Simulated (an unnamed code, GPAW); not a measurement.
# Ballistic transport through ethene-1,2-dithiol between two Cu chains, from relaxation to T(E), part 2 of 3

Wanted: T(E) of ethene-1,2-dithiol between two Cu chains at a relaxed geometry in two programs, beside the unrelaxed structure.

GPAW 26.7.0 and the unnamed code; unnamed-code plane waves; relaxation of the junction with the lead ends held (the session's first sound run).

So far. Step 2 (Relaxing the atoms): The relaxation lowered the energy of the cell by 0.736 eV.

### Step 3. Plane waves, PBE

A plane-wave run comes first: its basis does not favour the atoms, so it serves as the reference for the orbital bases.

This step: unnamed-code plane waves; Landauer transmission by layers, zero bias (unnamed code).

Contents of input.yaml:

```yaml
crystal:
  lattice:
    - [9.4035348387, 0.0, 0.0]
    - [0.0, 9.0, 0.0]
    - [0.0, 0.0, 32.1117774331]
  atoms:
    - { symbol: Cu, position: [0.5, 0.5, 0.0358124057] }
    - { symbol: Cu, position: [0.5, 0.5, 0.107437217] }
    - { symbol: Cu, position: [0.5, 0.5, 0.1790620283] }
    - { symbol: Cu, position: [0.5, 0.5, 0.2506868396] }
    - { symbol: Cu, position: [0.5362829577, 0.4034689517, 0.3192033346] }
    - { symbol: Cu, position: [0.4783561792, 0.4865003995, 0.387169784] }
    - { symbol: S, position: [0.3596930871, 0.4961507284, 0.4444146411] }
    - { symbol: H, position: [0.6537079561, 0.4957174395, 0.4820510815] }
    - { symbol: C, position: [0.4306955815, 0.4926152991, 0.4935586685] }
    - { symbol: C, position: [0.5712249103, 0.4961638472, 0.5061101405] }
    - { symbol: H, position: [0.3482558515, 0.4888006191, 0.5176148049] }
    - { symbol: S, position: [0.6420906174, 0.5036749782, 0.5552342329] }
    - { symbol: Cu, position: [0.5241861481, 0.4877539839, 0.6125035472] }
    - { symbol: Cu, position: [0.4738834109, 0.4006787992, 0.6806107416] }
    - { symbol: Cu, position: [0.5, 0.5, 0.7493131604] }
    - { symbol: Cu, position: [0.5, 0.5, 0.8209379717] }
    - { symbol: Cu, position: [0.5, 0.5, 0.892562783] }
    - { symbol: Cu, position: [0.5, 0.5, 0.9641875943] }
kpoints:
  mp_grid: { grid: [1, 1, 3] }
hamiltonian:
  xc: pbe
scf:
  occupations: { method: fermi_dirac, width: 0.1 }
output:
  transmission:
    leads: [[0, 1]]
    e_range: [-2, 2]
    de: 0.025
    kmesh: [1, 1]
    reduced_basis: true
  write_potential: true
  write_density: true
  volumetric_format: npy
```

Command:

```sh
> dft run input.yaml --threads 4 --pin off --max-ram 8192MiB --backend cpu --events-out ev --progress --plain --runs-dir out
```

Numbers of over 12 decimals in the logs are rounded to 6 here.

The log of the run:

```text
[...]
Crystal: 18 atoms, lattice volume = 2717.678 Å³
Basis set: ecut = 420 eV, 53039 PW (Γ)
Bands: 150, of which v1, the nominal top of the filled ones, is band 125 counted from 1 (124 counted from 0)
Symmetry: 1 space group operations
[...]
k-points: 2 of 3 (time reversal used)
[...]
SCF iter   1: F=—  HF=-81816.582396 eV  |F-HF|=—  |Δ(HF+E_count)|=         —  Δρ=2.53e-3  dr2=1.66e-1  ethr=1.77e-3  ⟨swp⟩=9.0  Hψ=1336  notcnv=0  defer=11
[...]
SCF iter  15: F=-81816.581948 eV  HF=-81816.581948 eV  |F-HF|=8.12e-9  |Δ(HF+E_count)|=   9.37e-8  Δρ=9.34e-7  dr2=2.98e-8  ethr=4.00e-11  ⟨swp⟩=14.0  Hψ=1049  notcnv=0
SCF 1 converged in 15 iterations: F = -81816.581948 eV  dr2 = 2.98e-8
[...]
transmission: 40 of 240 steps passed
transmission: 80 of 240 steps passed
[...]
transmission: 240 of 240 steps passed
WARN: The output density's exchange-correlation potential varies sharply where the density is thin. Do not read a vacuum level from v_tot or v_xc, or from such a field of the output density. On a cell that repeats whose density bears no net charge and no dipole along the vacuum's axis use v_es (v_loc + v_h of the components); under efield.dipole_correction with no amplitude use v_es + v_field, which holds any externa [...]
SCF converged after 15 iterations
Free energy (F): -81816.581948 eV
[...]
Internal energy: -81816.066518 eV  (E = F + TS)
E sigma→0 (E₀):  -81816.324233 eV
Entropy (-TS):   -0.515430 eV (-28.635 meV/atom)
Fermi energy:    -3.708468 eV
[...]
--- Band table (eV) ---
  k-point 0: bands = [... 121 lower, -3.9952, -3.9495, -3.9414, -3.8923, -3.7023, -3.3476, -2.6337, -1.7906, ... 21 higher]
  k-point 1: bands = [... 121 lower, -3.9960, -3.9497, -3.9401, -3.9140, -3.6645, -3.3774, -2.6123, -1.8195, ... 21 higher]
--- Transmission ---
  basis      : 737 plane waves across, 40 finite elements along
  points     : 1, standing for a mesh of 1 x 1
  filling    : by the input's occupations and mesh, since the crystals that have channels conduct as metals do. If one of these is a semiconductor, that mesh has misplaced its level
  energies   : 161 from -2.000000 to 2.000000 eV about the Fermi level, 0.025000 eV apart; the leads are filled to 0.000000 eV, and channels, transmission and decay are at 0.000000 eV
  crystal 0  : Cu1, at the sites [0, 1], period 2.3000 Å, over 18.40 Å; its Hamiltonian steps by up to 32.8 meV: too much for a lead, lay more layers or, if its atoms are ordered, name the step of that order
    offset         : up to 0.0000 Å between an atom of the period and one for which it stands
    filled         : 139.8 meV over the level at which it is neutral
    channels       : 1.000000e0 a spin
    conductance    : 9.1729e13 S/m² at 300 K; may be off by some 0.0 % by where its bands' edges are placed, 36.2 % from the distance to neutral
  junction   : crystal 0 to crystal 0, 0.70 to 30.51 Å
    transmission   : 4.787557e-1 a spin
    error estimate : 2.390177e-5 a spin from the reduction of the transverse basis, at the most 1.350253e-3 at -0.750000 eV
    conductance    : 4.1691e13 S/m² at 300 K (3.8034e13 on every other energy)
    error estimate : 8.8 % from the energy spacing and 0.0 % from band edges of the leads and from resonances (wavevectors taken as independent; lower de), 0.0 % from the reduction of the transverse basis, 150.2 % from the steps of its leads' Hamiltonians or their offsets (lay more layers), 90.2 % from the distance to neutral
    resistance     : 1.3079e-2 Ω µm² beyond half of each lead's own
```

The job ended after 65 s (4 threads of Intel Xeon Gold 6455B (Sapphire Rapids), shared host; peak memory 3.6 GiB; 3.1 min of CPU time).

This step gave:

```
free energy                                             : -81816.5819 eV
smearing term TS                                        : 0.5154 eV
lead level                                              : 0 eV from the Fermi level
transmission at the Fermi level (one spin)              : 0.4788
open channels of the lead at the Fermi level (one spin) : 1
step of the potential along the lead                    : 32.8 meV
offset of the lead                                      : 0 Å
filling of the lead less its bulk value, in size        : 139.8 meV
conductance                                             : 0.4554 G₀
```

One spin. Transmission, zone mean against energy, zero at the Fermi level:

| energy (eV) | transmission, zone mean |
| --- | --- |
| -2.000 | 0.881 |
| -1.925 | 0.999 |
| -1.800 | 0.922 |
| -1.675 | 1.04 |
| -1.600 | 0.794 |
| -1.450 | 1.04 |
| -1.400 | 0.653 |
| -1.350 | 1.00 |
| -1.200 | 0.120 |
| -1.000 | 0.257 |
| -0.800 | 0.232 |
| -0.600 | 0.130 |
| -0.400 | 0.0258 |
| -0.200 | 0.0345 |
| 0.000 | 0.479 |
| 0.025 | 0.962 |
| 0.200 | 0.0319 |
| 0.400 | 0.00801 |
| 0.600 | 0.00426 |
| 0.800 | 0.00317 |
| 1.000 | 0.00289 |
| 1.200 | 0.00304 |
| 1.400 | 0.00353 |
| 1.600 | 0.00439 |
| 1.800 | 0.00568 |
| 2.000 | 0.00748 |

One spin. Table of open channels, zone mean by energy, zero at the Fermi level:

| energy (eV) | open channels, zone mean |
| --- | --- |
| -2.000 | 1 |
| -1.800 | 3 |
| -1.600 | 3 |
| -1.400 | 3 |
| -1.200 | 3 |
| -1.000 | 4 |
| -0.800 | 6 |
| -0.600 | 6 |
| -0.400 | 4 |
| -0.200 | 3 |
| 0.000 | 1 |
| 0.200 | 1 |
| 0.400 | 1 |
| 0.600 | 1 |
| 0.800 | 1 |
| 1.000 | 1 |
| 1.200 | 1 |
| 1.400 | 1 |
| 1.600 | 1 |
| 1.800 | 1 |
| 2.000 | 1 |

Crystal 0, spin -, k parallel (0, 0); distinct values, listed up to 1.5 1/Å. The Im kz of the slowest decaying states by energy, zero at the Fermi level:

| energy (eV) | decay 1 (Å⁻¹) | decay 2 (Å⁻¹) | decay 3 (Å⁻¹) | decay 4 (Å⁻¹) |
| --- | --- | --- | --- | --- |
| -2.000 | 0.334 | 0.335 | 0.672 | 1.11 |
| -1.800 | 0.594 | 1.04 | 1.04 | 1.29 |
| -1.600 | 0.501 | 0.943 | 0.944 | 1.27 |
| -1.400 | 0.380 | 0.822 | 0.823 | 1.26 |
| -1.200 | 0.183 | 0.649 | 0.650 | 1.24 |
| -1.000 | 0.316 | 0.317 | 1.22 | 1.23 |
| -0.800 | 1.20 | 1.21 | 1.22 | 1.34 |
| -0.600 | 1.19 | 1.20 | 1.20 | 1.31 |
| -0.400 | 0.565 | 0.565 | 1.17 | 1.17 |
| -0.200 | 0.129 | 0.777 | 0.777 | 1.15 |
| 0.000 | 0.218 | 0.218 | 0.326 | 0.917 |
| 0.200 | 0.300 | 0.300 | 0.440 | 1.02 |
| 0.400 | 0.351 | 0.351 | 0.526 | 1.08 |
| 0.600 | 0.385 | 0.385 | 0.597 | 1.05 |
| 0.800 | 0.406 | 0.406 | 0.656 | 1.02 |
| 1.000 | 0.417 | 0.418 | 0.707 | 0.998 |
| 1.200 | 0.421 | 0.421 | 0.752 | 0.970 |
| 1.400 | 0.417 | 0.418 | 0.792 | 0.941 |
| 1.600 | 0.406 | 0.407 | 0.828 | 0.912 |
| 1.800 | 0.388 | 0.389 | 0.861 | 0.881 |
| 2.000 | 0.362 | 0.365 | 0.850 | 0.891 |

Crystal 0, spin -, k parallel (0, 0). Re kz of states that move upwards against energy, zero at the Fermi level:

| energy (eV) | channel 1 (Å⁻¹) | channel 2 (Å⁻¹) | channel 3 (Å⁻¹) | channel 4 (Å⁻¹) | channel 5 (Å⁻¹) | channel 6 (Å⁻¹) |
| --- | --- | --- | --- | --- | --- | --- |
| -2.000 | 0.574 | - | - | - | - | - |
| -1.800 | -1.26 | -1.26 | 0.619 | - | - | - |
| -1.600 | -0.991 | -0.991 | 0.664 | - | - | - |
| -1.400 | -0.839 | -0.839 | 0.710 | - | - | - |
| -1.200 | -0.715 | -0.715 | 0.759 | - | - | - |
| -1.000 | -0.603 | -0.603 | 0.283 | 0.815 | - | - |
| -0.800 | -0.496 | -0.496 | 0.439 | 0.593 | 0.594 | 0.882 |
| -0.600 | -0.387 | -0.387 | 0.549 | 0.969 | 1.15 | 1.15 |
| -0.400 | -0.266 | -0.266 | 0.632 | 1.10 | - | - |
| -0.200 | -0.0757 | -0.0745 | 0.697 | - | - | - |
| 0.000 | 0.749 | - | - | - | - | - |
| 0.200 | 0.792 | - | - | - | - | - |
| 0.400 | 0.830 | - | - | - | - | - |
| 0.600 | 0.865 | - | - | - | - | - |
| 0.800 | 0.896 | - | - | - | - | - |
| 1.000 | 0.926 | - | - | - | - | - |
| 1.200 | 0.954 | - | - | - | - | - |
| 1.400 | 0.981 | - | - | - | - | - |
| 1.600 | 1.01 | - | - | - | - | - |
| 1.800 | 1.03 | - | - | - | - | - |
| 2.000 | 1.06 | - | - | - | - | - |

The electrostatic potential energy of an electron (with the applied field's), less the Fermi level, planar mean oscillates, so the rows of the table below give means over windows of 2 Å about each position, cut where the curve ends. Its maxima inside the range that stand out by 2 % of the span (Å: eV): 2.2: 4.93, 4.6: 4.90, 6.8: 4.89, 9.2: 4.72, 11.3: 4.70, 13.4: 4.53, 15.2: 4.31, 16.9: 4.32, 18.7: 4.53, 20.8: 4.71, 22.9: 4.73, 25.3: 4.89, 27.5: 4.90, 29.9: 4.93. Its first 14 minima: 1.2: 3.70, 3.4: 3.68, 5.8: 3.70, 8.0: 3.59, 10.3: 3.58, 12.5: 3.50, 14.3: 3.77, 16.1: 3.08, 17.8: 3.77, 19.6: 3.49, 21.9: 3.58, 24.1: 3.59, 26.3: 3.70, 28.7: 3.68.

Table of electrostatic potential energy of an electron (with the applied field's), less the Fermi level, planar mean by z; means over each step:

z (Å), electrostatic potential energy of an electron (with the applied field's), less the Fermi level, planar mean (eV) and a bar from the least value:
```
        0       4.42 ##############################
        2       4.41 #############################
        4       4.30 #########################
        6       4.25 #######################
        8       4.15 ###################
       10       4.12 ##################
       12       4.08 ################
       14       4.09 ################
       16       3.68 
       18       4.09 #################
       20       4.06 ###############
       22       4.12 ##################
       24       4.14 ###################
       26       4.27 ########################
       28       4.33 ##########################
       30       4.42 ##############################
```

The valence density, planar mean oscillates, so the rows of the table below give means over windows of 2.23 Å about each position, cut where the curve ends. Its maxima inside the range that stand out by 2 % of the span (Å: e/Å³): 1.2: 0.312, 3.4: 0.314, 5.8: 0.311, 8.0: 0.315, 10.3: 0.317, 12.5: 0.309, 16.1: 0.0810, 19.6: 0.311, 21.9: 0.317, 24.1: 0.315, 26.3: 0.311, 28.7: 0.314, 30.9: 0.312. Its minima: 2.2: 0.0128, 4.6: 0.0122, 6.8: 0.0128, 9.1: 0.0134, 11.3: 0.0142, 13.2: 0.0266, 18.7: 0.0265, 20.8: 0.0142, 22.9: 0.0133, 25.3: 0.0128, 27.5: 0.0122, 29.9: 0.0128.

The valence density, planar mean by z; means over each step:

| z (Å) | valence density, planar mean (e/Å³) |
| --- | --- |
| 1.11 | 0.100 |
| 3.34 | 0.100 |
| 5.57 | 0.100 |
| 7.80 | 0.100 |
| 10.03 | 0.101 |
| 12.26 | 0.102 |
| 14.49 | 0.0432 |
| 16.72 | 0.0571 |
| 18.95 | 0.106 |
| 21.18 | 0.103 |
| 23.41 | 0.101 |
| 25.64 | 0.0981 |
| 27.87 | 0.0967 |
| 30.10 | 0.0956 |

The largest of the program's own error estimates on the conductance is 150 %. T at the Fermi level is 0.479; the potential still steps by 32.8 meV from one lead period to the next, more than the program accepts for a lead, so the cell is too short for a firm reference, and the program's own error estimates apply.

### Step 4. Double-zeta polarised basis

Localised orbitals split the wire into layers that couple to their neighbours alone, which is what the Green's function method needs; double zeta with polarisation is the usual level for numbers.

This step: GPAW LCAO, PAW setups; Landauer transmission from Green's functions with principal layers (ASE), zero bias (GPAW 26.7.0).

Contents of run.py:

```python
import json
import numpy as np
from ase import Atoms
from ase.transport.calculators import TransportCalculator
from gpaw import GPAW, FermiDirac
from gpaw.lcao.tools import get_lcao_hamiltonian
from scipy.linalg import eigh

# The junction with lead layers at both ends, along the third cell vector
device = Atoms(
    ['Cu', 'Cu', 'Cu', 'Cu', 'Cu', 'Cu', 'S', 'H', 'C', 'C', 'H', 'S', 'Cu', 'Cu', 'Cu', 'Cu', 'Cu', 'Cu'],
    positions=[
        [4.70177, 4.50000, 1.15000],
        [4.70177, 4.50000, 3.45000],
        [4.70177, 4.50000, 5.75000],
        [4.70177, 4.50000, 8.05000],
        [5.04296, 3.63122, 10.25019],
        [4.49824, 4.37850, 12.43271],
        [3.38239, 4.46536, 14.27094],
        [6.14717, 4.46146, 15.47952],
        [4.05006, 4.43354, 15.84905],
        [5.37153, 4.46547, 16.25210],
        [3.27484, 4.39921, 16.62153],
        [6.03792, 4.53307, 17.82956],
        [4.92920, 4.38979, 19.66858],
        [4.45618, 3.60611, 21.85562],
        [4.70177, 4.50000, 24.06178],
        [4.70177, 4.50000, 26.36178],
        [4.70177, 4.50000, 28.66178],
        [4.70177, 4.50000, 30.96178]],
    cell=[[9.40353, 0.0, 0.0], [0.0, 9.0, 0.0], [0.0, 0.0, 32.11178]],
    pbc=True)

# One principal layer of the lead: the first 3 atoms of the device
lead = Atoms(
    ['Cu', 'Cu', 'Cu'],
    positions=[
        [4.70177, 4.50000, 1.15000],
        [4.70177, 4.50000, 3.45000],
        [4.70177, 4.50000, 5.75000]],
    cell=[[9.40353, 0.0, 0.0], [0.0, 9.0, 0.0], [0.0, 0.0, 6.9]],
    pbc=True)

settings = dict(mode='lcao', basis='dzp', xc='PBE', h=0.2,
                occupations=FermiDirac(0.1), maxiter=250,
                mixer=dict(beta=0.1, nmaxold=8, weight=100.0),
                convergence=dict(density=0.0001))
energies = np.arange(-2, 2 + 1e-9, 0.025)
eta = 0.0001
n1, n2 = 1, 1
# k and -k transmit alike, so half of the mesh across the current serves
mesh = [(i, j) for i in range(n1) for j in range(n2) if (i, j) <= (-i % n1, -j % n2)]
weights = np.array([1 if (i, j) == (-i % n1, -j % n2) else 2 for i, j in mesh]) / (n1 * n2)

# [... helper functions left out ...]
fermi_lead = ground_state(lead, (1, 1, 16), 'lead.txt')
fermi_device = ground_state(device, (1, 1, 3), 'device.txt')
# [... loop over the mesh left out, but for ...]
        # Shift the lead onto the potential of the device's first layer
        shift = ((H[:, 0, 0] - H0[:, 0, 0]) / S0[0, 0]).real.mean()
# [...]
kT = 8.617333e-5 * 300
bias = [0.1, 0.2, 0.5, 1.0, 1.5, 2.0]
# [... integrals and printing left out ...]
```

Command:

```sh
> OMP_NUM_THREADS=1 OPENBLAS_NUM_THREADS=1 python run.py
```

The log of the run:

```text
basis functions: device 242, principal layer 45
Fermi level: lead -3.7165 eV, device -3.5382 eV; lead shifted by -0.0214 eV
largest coupling past the next layer 4.59e-05 eV, largest misfit of the first layer 0.057 eV
  E-E_F (eV)   T (one spin)  [channel counts left out]
    -2.000    8.5550e-01
    -1.975    9.6409e-01
    -1.950    9.9662e-01
    -1.925    9.7632e-01
    -1.900    9.3382e-01
    -1.875    8.8981e-01
    -1.850    8.5435e-01
    -1.825    8.3138e-01
    -1.800    8.2263e-01
    -1.775    8.3131e-01
    -1.750    8.6289e-01
    -1.725    4.5745e-01
    -1.700    4.0836e-01
    -1.675    5.2474e-01
    -1.650    8.6019e-01
    -1.625    6.8604e-01
[...]
1.825    5.7915e-03
     1.850    6.0814e-03
     1.875    6.3903e-03
     1.900    6.7193e-03
     1.925    7.0698e-03
     1.950    7.4431e-03
     1.975    7.8405e-03
     2.000    8.2635e-03
conductance at 300 K: 0.41844 G0 a cell; thermopower -50.57 uV/K
current from the zero-bias T(E) at 0.1 V: 2.9629 uA
current from the zero-bias T(E) at 0.2 V: 4.7089 uA
current from the zero-bias T(E) at 0.5 V: 6.0973 uA
current from the zero-bias T(E) at 1.0 V: 6.7925 uA
current from the zero-bias T(E) at 1.5 V: 8.8458 uA
current from the zero-bias T(E) at 2.0 V: 12.693 uA
```

This step gave:

- conductance: 0.4184 G₀
- largest coupling past the next principal layer: 4.59e-5 eV
- largest misfit of the first principal layer: 0.05742 eV
- shift that aligns the lead: -0.02137 eV
- basis functions of the junction: 242
- basis functions of a principal layer: 45
- transmission at the Fermi level (one spin): 0.4848

One spin. Table of transmission, zone mean by energy, zero at the Fermi level:

| energy (eV) | transmission, zone mean |
| --- | --- |
| -2.000 | 0.855 |
| -1.950 | 0.997 |
| -1.800 | 0.823 |
| -1.600 | 0.658 |
| -1.425 | 0.901 |
| -1.400 | 0.822 |
| -1.375 | 0.976 |
| -1.325 | 0.990 |
| -1.200 | 0.509 |
| -1.000 | 0.122 |
| -0.800 | 0.184 |
| -0.600 | 0.0594 |
| -0.400 | 0.0230 |
| -0.200 | 0.0511 |
| 0.000 | 0.485 |
| 0.025 | 0.982 |
| 0.200 | 0.0230 |
| 0.400 | 0.00567 |
| 0.600 | 0.00304 |
| 0.800 | 0.00231 |
| 1.000 | 0.00217 |
| 1.200 | 0.00238 |
| 1.400 | 0.00290 |
| 1.600 | 0.00387 |
| 1.800 | 0.00552 |
| 2.000 | 0.00826 |

Not self-consistent under bias; the bias window is split evenly. The current through one cell, from the zero-bias transmission by bias:

| bias (V) | current through one cell, from the zero-bias transmission (μA) |
| --- | --- |
| 0.100 | 2.96 |
| 0.200 | 4.71 |
| 0.500 | 6.10 |
| 1.000 | 6.79 |
| 1.500 | 8.85 |
| 2.000 | 12.7 |

Transmission of the three most open eigenchannels against energy, zero at the Fermi level:

| energy (eV) | channel 1 | channel 2 | channel 3 |
| --- | --- | --- | --- |
| -2.000 | 0.855 | 0 | 0 |
| -1.900 | 0.934 | 0 | 0 |
| -1.800 | 0.823 | 0 | 0 |
| -1.700 | 0.380 | 0.0280 | 5.0e-6 |
| -1.600 | 0.648 | 0.0101 | 7.2e-5 |
| -1.500 | 0.534 | 0.0269 | 6.7e-4 |
| -1.400 | 0.811 | 0.00588 | 0.00489 |
| -1.300 | 0.309 | 0.290 | 5.2e-7 |
| -1.200 | 0.463 | 0.0395 | 0.00573 |
| -1.100 | 0.181 | 0.0522 | 0.00477 |
| -1.000 | 0.0832 | 0.0329 | 0.00497 |
| -0.900 | 0.196 | 0.0155 | 0.00676 |
| -0.800 | 0.160 | 0.0158 | 0.00754 |
| -0.700 | 0.112 | 0.00870 | 0.00361 |
| -0.600 | 0.0500 | 0.00663 | 0.00278 |
| -0.500 | 0.0386 | 0.00253 | 0.00185 |
| -0.400 | 0.0226 | 2.9e-4 | 1.6e-4 |
| -0.300 | 0.0284 | 1.2e-4 | 3.0e-5 |
| -0.200 | 0.0510 | 5.9e-5 | 5.6e-6 |
| -0.100 | 0.0488 | 0 | 0 |
| 0.000 | 0.485 | 0 | 0 |
| 0.100 | 0.116 | 0 | 0 |
| 0.200 | 0.0230 | 0 | 0 |
| 0.300 | 0.00977 | 0 | 0 |
| 0.400 | 0.00567 | 0 | 0 |
| 0.500 | 0.00392 | 0 | 0 |
| 0.600 | 0.00304 | 0 | 0 |
| 0.700 | 0.00256 | 0 | 0 |
| 0.800 | 0.00231 | 0 | 0 |
| 0.900 | 0.00219 | 0 | 0 |
| 1.000 | 0.00217 | 0 | 0 |
| 1.100 | 0.00224 | 0 | 0 |
| 1.200 | 0.00238 | 0 | 0 |
| 1.300 | 0.00259 | 0 | 0 |
| 1.400 | 0.00290 | 0 | 0 |
| 1.500 | 0.00332 | 0 | 0 |
| 1.600 | 0.00387 | 0 | 0 |
| 1.700 | 0.00459 | 0 | 0 |
| 1.800 | 0.00552 | 0 | 0 |
| 1.900 | 0.00672 | 0 | 0 |
| 2.000 | 0.00826 | 0 | 0 |

At the Fermi level T is 0.485 against 0.479 in plane waves. Couplings past the next layer reach 4.6e-5 eV, small enough to drop; the matrix elements of the cell's first layer differ from the bulk lead's by up to 0.057 eV. That layer keeps its own values in the calculation, and only beyond it is the lead taken as perfect. The Fermi levels of lead and junction count from different zeros of potential, one for each periodic cell; with both set to zero, the small remaining shift is what aligns them. By hand: G = 0.4184 × 77.48 μS = 32.4 μS, a resistance of 30.8 kΩ; at 0.1 V a linear junction would pass 3.24 μA, and the integral over the bias window gives 2.96 μA.

### Step 5. GPAW, szp: basis = "szp(dzp)"

The second zeta is dropped, the polarisation orbitals stay.

run.py: that of step 4 with these lines changed.

```diff
@@ -43,3 +43,3 @@
 
-settings = dict(mode='lcao', basis='dzp', xc='PBE', h=0.2,
+settings = dict(mode='lcao', basis='szp(dzp)', xc='PBE', h=0.2,
                 occupations=FermiDirac(0.1), maxiter=250,
```

The log of the run:

```text
basis functions: device 152, principal layer 27
Fermi level: lead -3.7548 eV, device -3.6625 eV; lead shifted by -0.0247 eV
largest coupling past the next layer 4.61e-05 eV, largest misfit of the first layer 0.051 eV
  E-E_F (eV)   T (one spin)  [channel counts left out]
    -2.000    9.9629e-01
    -1.975    9.6107e-01
    -1.950    8.8746e-01
[...]
1.975    5.8005e-03
     2.000    6.0789e-03
conductance at 300 K: 0.44957 G0 a cell; thermopower -25.49 uV/K
current from the zero-bias T(E) at 0.1 V: 3.0779 uA
current from the zero-bias T(E) at 0.2 V: 4.7091 uA
current from the zero-bias T(E) at 0.5 V: 6.1856 uA
current from the zero-bias T(E) at 1.0 V: 7.1845 uA
current from the zero-bias T(E) at 1.5 V: 9.6969 uA
current from the zero-bias T(E) at 2.0 V: 13.182 uA
```

Numbers from this step:

| Item | Value |
| --- | --- |
| conductance | 0.4496 G₀ |
| largest coupling past the next principal layer | 4.61e-5 eV |
| largest misfit of the first principal layer | 0.05086 eV |
| shift that aligns the lead | -0.02467 eV |
| basis functions of the junction | 152 |
| basis functions of a principal layer | 27 |
| transmission at the Fermi level (one spin) | 0.7554 |

The conductance, 0.450 G₀, lies 7.4 % above that of the dzp run.

(Part 2 of 3 ends here.)

[Logs are printed without paths, hosts, clocks, repeated set-up lines and the standing remarks that a program may print on its own settings, such as how far it seeks lower states.]

[Hosts, paths, dates, database ids (printed as entryN), source tags and the programs' standing remarks are cut or masked in the printed files.]
